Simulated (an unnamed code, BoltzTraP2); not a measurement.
# Carriers in CsAgH2 (invented, alpha-NaFeO2 type), part 2 of 4

Wanted: the gap, valleys, effective masses and constant-relaxation-time transport of CsAgH2 (invented, alpha-NaFeO2 type).

unnamed code; DFT PBEsol, scalar-relativistic, plane waves, PAW.

So far, gap on the ground-state mesh (eV): step 2 (a first look on a coarse mesh) 0.856; step 3 (relaxing cell and atoms) 0.324.

### Step 4. Relaxation

Band edges move by tens of meV for each per cent of volume, so cell and ions are relaxed before anything is read from the bands.

input.yaml reads:

```yaml
crystal:
  lattice:
    - [1.7307597809, 0.9992547873, 6.3040905379]
    - [-1.7307597809, 0.9992547873, 6.3040905379]
    - [0.0, -1.9985090889, 6.3040906149]
  atoms:
    - { symbol: Cs, position: [1.0, 0.0, 0.0] }
    - { symbol: Ag, position: [0.5, 0.5, 0.5] }
    - { symbol: H, position: [0.2169214075, 0.2169214075, 0.2169214075] }
    - { symbol: H, position: [0.7830785925, 0.7830785925, 0.7830785925] }
kpoints:
  mp_grid: { grid: [12, 12, 12] }
hamiltonian:
  xc: pbesol
scf:
  occupations: { method: gaussian, width: 0.02 }
output:
  forces: true
  stress: true
  eigenvalues: true
  write_density: true
  write_potential: true
  elf: true
  volumetric_format: npy
relax:
  adjacent_minimum: "off"
  f_tol: 0.005
  max_steps: 80
  cell: { stress_tol: 0.05 }
```

On the command line:

```sh
dft run input.yaml --threads 2 --pin off --max-ram 5120MiB --backend cpu --events-out ev --progress --plain --runs-dir out
```

Numbers of over 12 decimals in the logs are rounded to 6 here.

What it wrote:

```text
[...]
Crystal: 4 atoms, lattice volume = 65.416 Å³
Basis set: ecut = 420 eV, 1257 PW (Γ), FFT grids on a1−a2, a2, −a2+a3, exchange–correlation on 48×90×48 points (8 copies of the dense FFT grid, shifted against one another)
Bands: 19, of which v1, the nominal top of the filled ones, is band 15 counted from 1 (14 counted from 0)
Symmetry: 12 space group operations
[...]
k-points: 189 of 1728
[...]
SCF iter   1: F=—  HF=-13138.198916 eV  |F-HF|=—  |Δ(HF+E_count)|=         —  Δρ=9.65e-3  dr2=6.29e-2  ethr=1.77e-3  ⟨swp⟩=6.5  Hψ=18717  notcnv=0
[...]
SCF iter   7: F=-13138.179855 eV  HF=-13138.179855 eV  |F-HF|=1.64e-9  |Δ(HF+E_count)|=   2.09e-7  Δρ=4.01e-6  dr2=7.09e-9  ethr=3.33e-10  ⟨swp⟩=9.1  Hψ=25163  notcnv=0
SCF 1 converged in 7 iterations: F = -13138.179855 eV  dr2 = 7.09e-9
[...]
relax step   1: F+E_penalty+E_count = -13138.17985549 eV  Δ(F+E_penalty+E_count) = +0.000e0 eV  max|allowed force component| = 1.789e-3 eV/Å  Δτ_max = 0.0000 Å  P = -0.010 GPa  Ω = 65.416 Å³  (7 SCF iters, dr2 threshold 1.00e-7 eV, accepted)
[...]
SCF iter   1: F=—  HF=-13138.179860 eV  |F-HF|=—  |Δ(HF+E_count)|=         —  Δρ=4.02e-6  dr2=6.97e-9  ethr=5.63e-7  ⟨swp⟩=3.0  Hψ=27667  notcnv=0
eigensolver tolerance schedule: the retry pair's looser diagonalisation over-reported the residual by 24257.91 of it (diagonalisation noise at an unbounded share of the residual, at the tolerance the schedule requests for it); recorded, not acted on — ethr = c·dr2/N_el stays at c = 1.0e-1
[...]
SCF iter   2: F=—  HF=-13138.179855 eV  |F-HF|=—  |Δ(HF+E_count)|=   4.44e-6  Δρ=2.18e-6  dr2=2.55e-9  ethr=2.32e-11  ⟨swp⟩=3.1  Hψ=8166  notcnv=0
[...]
SCF iter   5: F=-13138.179855 eV  HF=-13138.179855 eV  |F-HF|=5.46e-12  |Δ(HF+E_count)|=  2.55e-11  Δρ=5.23e-8  dr2=1.80e-12  ethr=1.00e-12  ⟨swp⟩=5.3  Hψ=14971  notcnv=0
SCF 2 converged in 5 iterations: F = -13138.179855 eV  dr2 = 1.80e-12
relax step   2: F+E_penalty+E_count = -13138.17985549 eV  Δ(F+E_penalty+E_count) = -2.887e-9 eV  max|allowed force component| = 1.785e-3 eV/Å  Δτ_max = 0.0000 Å  P = -0.010 GPa  Ω = 65.416 Å³  stress off target by 1.57e-2 GPa  SCF on the basis re-selected at this cell (its energy is not comparable with the rows above)  (5 SCF iters)
basis re-selected at this cell: Δ(F+E_penalty+E_count) = -2.887e-9 eV, ΔP = +0.000 GPa vs the last step (what re-selecting the basis moved, of the pressure what is left beyond the Pulay correction that the steps carried, after the strain that the cell walked since its last selection, with what the two solves' SCF thresholds leave and, on support functions, any second-order correction that the steps lacked; it is no m [...]
SCF converged after 5 iterations
Free energy (F): -13138.179855 eV
[...]
Internal energy: -13138.179855 eV  (E = F + TS)
E sigma→0 (E₀):  -13138.179855 eV
Fermi energy:    9.805968 eV
[...]
--- Forces (eV/Å), atoms counted from 1 ---
  atom   1  Cs     0.00000000    -0.00000000     0.00000000
  atom   2  Ag     0.00000000     0.00000000    -0.00000000
  atom   3  H      0.00000000    -0.00000000    -0.00178460
  atom   4  H      0.00000000     0.00000000     0.00178460
  max |Σ_I F_I| component: 2.17e-19 eV/Å
--- Stress (GPa, compression-positive) ---
       -0.007599       0.000000       0.000000
        0.000000      -0.007599      -0.000000
        0.000000      -0.000000      -0.015734
  P = ⅓ Tr σ = -0.0103 GPa (-0.103 kbar)
--- Band table (eV; the first three rows and the last of 189) ---
  k-point 0: bands = [... 11 lower, 5.8338, 6.1563, 6.1563, 8.0166, 11.0847, 14.1264, 14.1264, 16.0377]
  k-point 1: bands = [... 11 lower, 5.8757, 6.0848, 6.1506, 8.1713, 11.4542, 13.5170, 14.3860, 16.2544]
  k-point 2: bands = [... 11 lower, 5.9815, 5.9900, 6.1377, 8.4820, 11.8024, 13.2898, 15.0851, 15.1311]
  k-point 188: bands = [... 11 lower, 6.1307, 6.1671, 6.1671, 6.4592, 11.3138, 14.0452, 14.0452, 15.6124]
--- Relaxed structure (1 steps of the walk, 1 accepted, 1 SCFs on fresh bases) ---
[...]
cell:  # Å, volume = 65.4164 Å³
    - [1.730760, 0.999255, 6.304091]
    - [-1.730760, 0.999255, 6.304091]
    - [0.0, -1.998509, 6.304091]
  atoms:
    - { symbol: Cs, position: [1.000000, -5.551115123125783e-17, 0.0] }
    - { symbol: Ag, position: [0.500000, 0.500000, 0.500000] }
    - { symbol: H, position: [0.216921, 0.216921, 0.216921] }
    - { symbol: H, position: [0.783079, 0.783079, 0.783079] }
```

Wall time 9.8 s (2 threads of Intel Xeon Platinum 8488C (Sapphire Rapids), shared host); peak memory 0.58 GiB; 19 s of CPU time.

Little changed from the start: no atom moved by 0.005 Å and no cell edge by 0.1 %.

This step gave:

| Property | Result |
| --- | --- |
| free energy | -13138.1799 eV |
| pressure | -0.01031 GPa |
| energy per atom | -3284.5450 eV |
| VBM k | 0.25, -0.5, -0.25 |
| gap on the ground-state mesh | 0.2776 eV |
| direct gap on the ground-state mesh | 0.4818 eV |

Electrostatic potential energy in the ac plane of the conventional cell at fractional y = 0.000, with atoms of Cs and Ag and H within 0.2 Å of it. With pseudopotentials it is smooth inside the atoms' cores, unlike the true potential.

Ten even steps from '_' (-18 eV) to '@' (13 eV), each cell a mean:
```
..____::++##%%%%%%**--..____
****##%%%%@@@@@@@@@@%%####**
@@@@@@@@@@@@@@@@@@@@@@@@@@@@
@@@@@@@@@@%%######%%@@@@@@@@
++##@@@@@@%%####%%%%@@@@%%**
--++%%@@@@@@@@@@@@@@@@@@##==
@@@@@@@@%%%%%%%%%%%%%%@@@@@@
%%%%%%##**++==--==++####%%%%
%%%%%%####++++==++**##%%%%%%
@@@@@@@@@@@@%%%%%%@@@@@@@@@@
****##%%@@@@@@@@@@@@@@%%##**
______--##@@@@@@@@%%**::____
____..==##@@@@@@@@@@**--..__
##%%%%@@@@@@@@@@@@@@@@@@%%%%
@@@@@@@@%%%%%%%%%%%%%%@@@@@@
%%%%%%##**++==--==++####%%%%
%%%%%%####++++==++**##%%%%%%
@@@@@@@@@@%%%%%%%%@@@@@@@@@@
..==%%@@@@@@@@@@@@@@@@@@##::
##%%@@@@@@%%######%%@@@@@@%%
@@@@@@@@@@%%####%%%%@@@@@@@@
@@@@@@@@@@@@@@@@@@@@@@@@@@@@
====++##%%%%@@@@@@%%%%**++==
....__..==##%%%%##**::____..
```
Columns run along a (3.5 Å; values clipped at the 3rd and 97th percentile), rows up along c (18.9 Å), edges of the conventional cell, whose origin can differ from the input's. Atoms in or near the plane, at fractional coordinates: Cs at (0.00, 0.00), Ag at (0.00, 0.50), H at (0.00, 0.22), H at (0.00, 0.78).

ELF in the ac plane of the conventional cell at fractional y = 0.000, with atoms of Cs and Ag and H within 0.2 Å of it. It is the smooth field of the valence electrons, not physical close to the nuclei.

Ten even steps from '0' (0.02) to '9' (0.99), each cell a mean:
```
45787410257865
55432111112345
00001122211000
11111111111111
87521111112368
99852100113699
33211233221123
00136788875200
00135677764200
00001122111000
22211223211122
66431111112456
65431112112345
22111222211112
00001223221000
00146788875300
00135777764200
55321112111245
99852111113799
76421112111256
00011111111000
00001122211000
66643100123566
24788510268853
```
Columns run along a (3.5 Å), rows up along c (18.9 Å), edges of the conventional cell, whose origin can differ from the input's. Atoms in or near the plane, at fractional coordinates: Cs at (0.00, 0.00), Ag at (0.00, 0.50), H at (0.00, 0.22), H at (0.00, 0.78).

Valence density in the ac plane of the conventional cell at fractional y = 0.000, with atoms of Cs and Ag and H within 0.2 Å of it. It is the smooth field of the valence electrons, not physical close to the nuclei.

Ten steps, logarithmic in the rise over the least value, from '0' (0 e/Å³) to '9' (14 e/Å³), each cell a mean:
```
34443100123444
22210000001122
00000111100000
00011223221000
32211222211123
43210000001123
00000111110000
00012333322100
00012233321100
00000001000000
43211000001233
99752110113689
98742100113578
22110000000112
00000111110000
00012333322100
00012233321100
11000000000001
43211000001124
22111222221112
00001222211000
00000011100000
33221000001233
33443210123443
```
Columns run along a (3.5 Å), rows up along c (18.9 Å), edges of the conventional cell, whose origin can differ from the input's. Atoms in or near the plane, at fractional coordinates: Cs at (0.00, 0.00), Ag at (0.00, 0.50), H at (0.00, 0.22), H at (0.00, 0.78).

### Step 5. Tight relaxation

The runs that follow take small differences, which need a base closer to rest than an ordinary relaxation gives.

input.yaml, the sections that differ from step 4:

```yaml
scf:
  occupations: { method: fixed }
output:
  forces: true
  stress: true
  eigenvalues: true
relax:
  adjacent_minimum: "off"
  f_tol: 0.001
  max_steps: 60
  cell: { stress_tol: 0.01 }
# crystal, kpoints, hamiltonian: as in step 4
```

What it wrote:

```text
[...]
Crystal: 4 atoms, lattice volume = 65.416 Å³
Basis set: ecut = 420 eV, 1257 PW (Γ), FFT grids on a1−a3, a2−a3, a3, exchange–correlation on 48×48×90 points (8 copies of the dense FFT grid, shifted against one another)
Bands: 19, of which v1, the nominal top of the filled ones, is band 15 counted from 1 (14 counted from 0)
Symmetry: 12 space group operations
[...]
cell:  # Å, volume = 65.4006 Å³
    - [1.730788, 0.999271, 6.302362]
    - [-1.730788, 0.999271, 6.302362]
    - [0, -1.998541, 6.302362]
  atoms:
    - { symbol: Cs, position: [1.000000, -1.1102230246251565e-16, 5.551115123125783e-17] }
    - { symbol: Ag, position: [0.500000, 0.500000, 0.500000] }
    - { symbol: H, position: [0.216878, 0.216878, 0.216878] }
    - { symbol: H, position: [0.783122, 0.783122, 0.783122] }
[key lines of the parts left out:]
SCF converged after 5 iterations
Free energy (F): -13138.179859 eV
Fermi energy:    9.671688 eV
P = ⅓ Tr σ = 0.0008 GPa (0.008 kbar)
```

The job ended after 16 s (2 threads; peak memory 0.57 GiB; 32 s of CPU time).

Little changed from the start: no atom moved by 0.005 Å and no cell edge by 0.1 %.

Numbers from this step:

```
pressure                            : 7.96e-4 GPa
gap on the ground-state mesh        : 0.2762 eV
direct gap on the ground-state mesh : 0.4813 eV
```

### Step 6. Bands over the whole zone

Transport needs the bands over the whole zone. They are solved at fixed density on 18×18×18 points, with empty bands.

input.yaml reads:

```yaml
crystal:
  lattice:
    - [1.7307877292, 0.9992709232, 6.3023622395]
    - [-1.7307877292, 0.9992709232, 6.3023622395]
    - [0.0, -1.9985413609, 6.3023623165]
  atoms:
    - { symbol: Cs, position: [1.0, 0.0, 0.0] }
    - { symbol: Ag, position: [0.5, 0.5, 0.5] }
    - { symbol: H, position: [0.2168783598, 0.2168783598, 0.2168783598] }
    - { symbol: H, position: [0.7831216402, 0.7831216402, 0.7831216402] }
kpoints:
  mp_grid: { grid: [12, 12, 12] }
  band_path:
    path:
      - [[0.0, 0.0, 0.0], [0.5, 0.5, 0.5], [0.81657355, 0.18342645, 0.5]]
      - [[0.5, -0.18342645, 0.18342645], [0.5, 0.0, 0.0], [0.0, 0.0, 0.0], [0.34171322, -0.34171322, 0.0]]
      - [[0.65828678, 0.0, 0.34171322], [0.5, 0.0, 0.5], [0.0, 0.0, 0.0]]
    npoints: 8
hamiltonian:
  xc: pbesol
scf:
  occupations: { method: gaussian, width: 0.01 }
  n_extra_bands: 10
output:
  eigenvalues: true
  boltztrap: { nscf_kmesh: [18, 18, 18] }
checkpoint:
  read: start.run
  write: ck
  compress: false
  write_wavefunctions: false
  write_every: 100000
```

What it wrote:

```text
Warning: checkpoint.read: basis.xc_grid differs: saved 2, current 1 (points along each axis for each point of the dense box; where the key is left out runs that use forces, runs that use the stress, dielectric runs by a finite field, finite-displacement phonons, runs of phonons.displacement_patterns under a GGA or a meta-GGA, phonons by method: dfpt, dielectric runs by the response, runs on support functions, runs on [...]
[...]
Crystal: 4 atoms, lattice volume = 65.401 Å³
Basis set: ecut = 420 eV, 1257 PW (Γ), FFT grids on a1−a3, a2−a3, a3
Bands: 25, of which v1, the nominal top of the filled ones, is band 15 counted from 1 (14 counted from 0)
Symmetry: 12 space group operations
[...]
k-points: 189 of 1728
[...]
SCF iter   7: F=-13138.179857 eV  HF=-13138.179857 eV  |F-HF|=1.82e-12  |Δ(HF+E_count)|=  1.82e-12  Δρ=6.44e-9  dr2=3.23e-14  ethr=1.00e-12  ⟨swp⟩=1.0  Hψ=10254  notcnv=0
SCF 1 converged in 7 iterations: F = -13138.179857 eV  dr2 = 3.23e-14
[...]
NSCF: frozen V_eff on 59 k-points
[...]
SCF converged after 7 iterations
Free energy (F): -13138.179857 eV
[...]
Internal energy: -13138.179857 eV  (E = F + TS)
E sigma→0 (E₀):  -13138.179857 eV
Fermi energy:    9.809880 eV
[...]
--- Band table (eV; the first three rows and the last of 189) ---
  k-point 0: bands = [... 11 lower, 5.8360, 6.1586, 6.1586, 8.0223, 11.0885, 14.1300, 14.1300, 16.0404, ... 6 higher]
  k-point 1: bands = [... 11 lower, 5.8779, 6.0872, 6.1529, 8.1769, 11.4581, 13.5205, 14.3896, 16.2633, ... 6 higher]
  k-point 2: bands = [... 11 lower, 5.9841, 5.9922, 6.1400, 8.4873, 11.8062, 13.2934, 15.0900, 15.1347, ... 6 higher]
  k-point 188: bands = [... 11 lower, 6.1342, 6.1694, 6.1694, 6.4645, 11.3175, 14.0485, 14.0485, 15.6123, ... 6 higher]
```

Run time: 14 s. Hardware: 2 threads; peak memory 0.72 GiB; 27 s of CPU time.

Electronic bands along the path, in eV, zero at the Fermi level of the run; v1 is the highest filled band, c1 the lowest empty one:

| point | v4 | v3 | v2 | v1 | c1 | c2 | c3 | c4 |
| --- | --- | --- | --- | --- | --- | --- | --- | --- |
| Γ | -3.97 | -3.65 | -3.65 | -1.79 | 1.28 | 4.32 | 4.32 | 6.23 |
| halfway | -3.97 | -3.65 | -3.65 | -2.41 | 1.41 | 4.28 | 4.28 | 5.61 |
| T | -3.68 | -3.64 | -3.64 | -3.35 | 1.51 | 4.24 | 4.24 | 5.80 |
| halfway | -3.90 | -3.64 | -3.45 | -1.07 | 2.12 | 3.66 | 3.66 | 3.77 |
| H2 | -3.88 | -3.80 | -1.43 | -0.91 | 0.82 | 2.35 | 3.94 | 4.10 |
| jump to H0 | -3.88 | -3.80 | -1.43 | -0.91 | 0.82 | 2.35 | 3.94 | 4.10 |
| halfway | -3.77 | -3.76 | -2.40 | -0.37 | 1.10 | 1.27 | 2.38 | 5.73 |
| L | -3.77 | -3.73 | -3.25 | -0.37 | 0.14 | 1.09 | 2.88 | 5.36 |
| halfway | -3.86 | -3.73 | -3.62 | -1.07 | 1.40 | 3.87 | 4.56 | 5.67 |
| Γ | -3.97 | -3.65 | -3.65 | -1.79 | 1.28 | 4.32 | 4.32 | 6.23 |
| halfway | -3.89 | -3.77 | -3.42 | -0.93 | 2.28 | 3.12 | 3.75 | 5.00 |
| S0 | -3.85 | -3.84 | -1.20 | -1.14 | 0.78 | 2.24 | 3.71 | 4.79 |
| jump to S2 | -3.85 | -3.84 | -1.20 | -1.14 | 0.78 | 2.24 | 3.71 | 4.79 |
| halfway | -3.89 | -3.65 | -2.20 | -1.17 | 1.11 | 3.26 | 3.30 | 3.88 |
| F | -3.80 | -3.29 | -3.25 | -1.25 | 0.14 | 2.97 | 3.67 | 4.43 |
| halfway | -3.89 | -3.74 | -3.62 | -1.10 | 1.53 | 3.88 | 4.54 | 5.41 |
| Γ | -3.97 | -3.65 | -3.65 | -1.79 | 1.28 | 4.32 | 4.32 | 6.23 |

On this path the gap is indirect, 0.27 eV, with the valence top between T and H2 and the conduction bottom at L. The least direct gap is 0.51 eV.

### Step 7. Locating the extrema

An extremum need not lie on a mesh point. Small steps around each candidate give slope and curvature, and a Newton step moves towards the true extremum.

input.yaml, the sections that differ from step 6:

```yaml
kpoints:
  mp_grid: { grid: [12, 12, 12] }
output:
  eigenvalues: true
  eigenstates:
    kpoints:
      - [0.166666667, -0.388888889, -0.388888889]
      - [0.182904512, -0.405126734, -0.388888889]
      - [0.176041592, -0.379513963, -0.407638736]
      - [0.225793953, -0.329761603, -0.329761602]
      - [0.184777631, -0.393741706, -0.402147033]
      - [0.171519483, -0.406999853, -0.375630745]
      - [0.219957862, -0.358561474, -0.347079583]
      - [0.136339252, -0.442180084, -0.430698194]
      [... 49 more points cut here ...]
# crystal, hamiltonian, scf, checkpoint: as in step 6
```

What it wrote:

```text
[...]
Crystal: 4 atoms, lattice volume = 65.401 Å³
Basis set: ecut = 420 eV, 1257 PW (Γ), FFT grids on a1−a3, a2−a3, a3
Bands: 25, of which v1, the nominal top of the filled ones, is band 15 counted from 1 (14 counted from 0)
Symmetry: 12 space group operations
[...]
k-points: 189 of 1728
[...]
SCF iter   7: F=-13138.179857 eV  HF=-13138.179857 eV  |F-HF|=1.82e-12  |Δ(HF+E_count)|=  1.82e-12  Δρ=6.44e-9  dr2=3.23e-14  ethr=1.00e-12  ⟨swp⟩=1.0  Hψ=10254  notcnv=0
SCF 1 converged in 7 iterations: F = -13138.179857 eV  dr2 = 3.23e-14
[...]
SCF converged after 7 iterations
Free energy (F): -13138.179857 eV
[...]
Internal energy: -13138.179857 eV  (E = F + TS)
E sigma→0 (E₀):  -13138.179857 eV
Fermi energy:    9.809880 eV
[...]
--- Band table (eV; the first three rows and the last of 189) ---
  k-point 0: bands = [... 11 lower, 5.8360, 6.1586, 6.1586, 8.0223, 11.0885, 14.1300, 14.1300, 16.0404, ... 6 higher]
  k-point 1: bands = [... 11 lower, 5.8779, 6.0872, 6.1529, 8.1769, 11.4581, 13.5205, 14.3896, 16.2633, ... 6 higher]
  k-point 2: bands = [... 11 lower, 5.9841, 5.9922, 6.1400, 8.4873, 11.8062, 13.2934, 15.0900, 15.1347, ... 6 higher]
  k-point 188: bands = [... 11 lower, 6.1342, 6.1694, 6.1694, 6.4645, 11.3175, 14.0485, 14.0485, 15.6123, ... 6 higher]
```

It took 5.7 s on 2 threads; peak memory 0.57 GiB; 11 s of CPU time.

### Step 8. Search between mesh points

input.yaml, the sections that differ from step 7:

```yaml
output:
  eigenvalues: true
  eigenstates:
    kpoints:
      - [0.07905505, -0.45095383, -0.45095383]
      - [0.084467665, -0.456366445, -0.45095383]
      - [0.082180025, -0.447828854, -0.457203779]
      - [0.098764146, -0.431244734, -0.431244734]
      - [0.085092038, -0.452571435, -0.455373211]
      - [0.080672656, -0.456990818, -0.446534448]
      - [0.096818782, -0.440844691, -0.437017394]
      - [0.068945912, -0.468717561, -0.464890265]
      [... 49 more points cut here ...]
# crystal, kpoints, hamiltonian, scf, checkpoint: as in step 7
```

What it wrote:

```text
[...]
Crystal: 4 atoms, lattice volume = 65.401 Å³
Basis set: ecut = 420 eV, 1257 PW (Γ), FFT grids on a1−a3, a2−a3, a3
Bands: 25, of which v1, the nominal top of the filled ones, is band 15 counted from 1 (14 counted from 0)
Symmetry: 12 space group operations
[...]
k-points: 189 of 1728
[...]
--- Band table (eV; the first three rows and the last of 189) ---
  k-point 0: bands = [... 11 lower, 5.8360, 6.1586, 6.1586, 8.0223, 11.0885, 14.1300, 14.1300, 16.0404, ... 6 higher]
  k-point 1: bands = [... 11 lower, 5.8779, 6.0872, 6.1529, 8.1769, 11.4581, 13.5205, 14.3896, 16.2633, ... 6 higher]
  k-point 2: bands = [... 11 lower, 5.9841, 5.9922, 6.1400, 8.4873, 11.8062, 13.2934, 15.0900, 15.1347, ... 6 higher]
  k-point 188: bands = [... 11 lower, 6.1342, 6.1694, 6.1694, 6.4645, 11.3175, 14.0485, 14.0485, 15.6123, ... 6 higher]
[key lines of the parts left out:]
SCF converged after 7 iterations
Free energy (F): -13138.179857 eV
Fermi energy:    9.809880 eV
```

Wall time 5.8 s (2 threads); peak memory 0.57 GiB; 11 s of CPU time.

(Part 2 of 4 ends here.)

[Launcher and loader lines and one remark on files are left out of these logs.]

[Logs are printed without paths, hosts, clocks, repeated set-up lines and the standing remarks that a program may print on its own settings, such as how far it seeks lower states.]

[Hosts, paths, dates, database ids (printed as entryN), source tags and the programs' standing remarks are cut or masked in the printed files.]
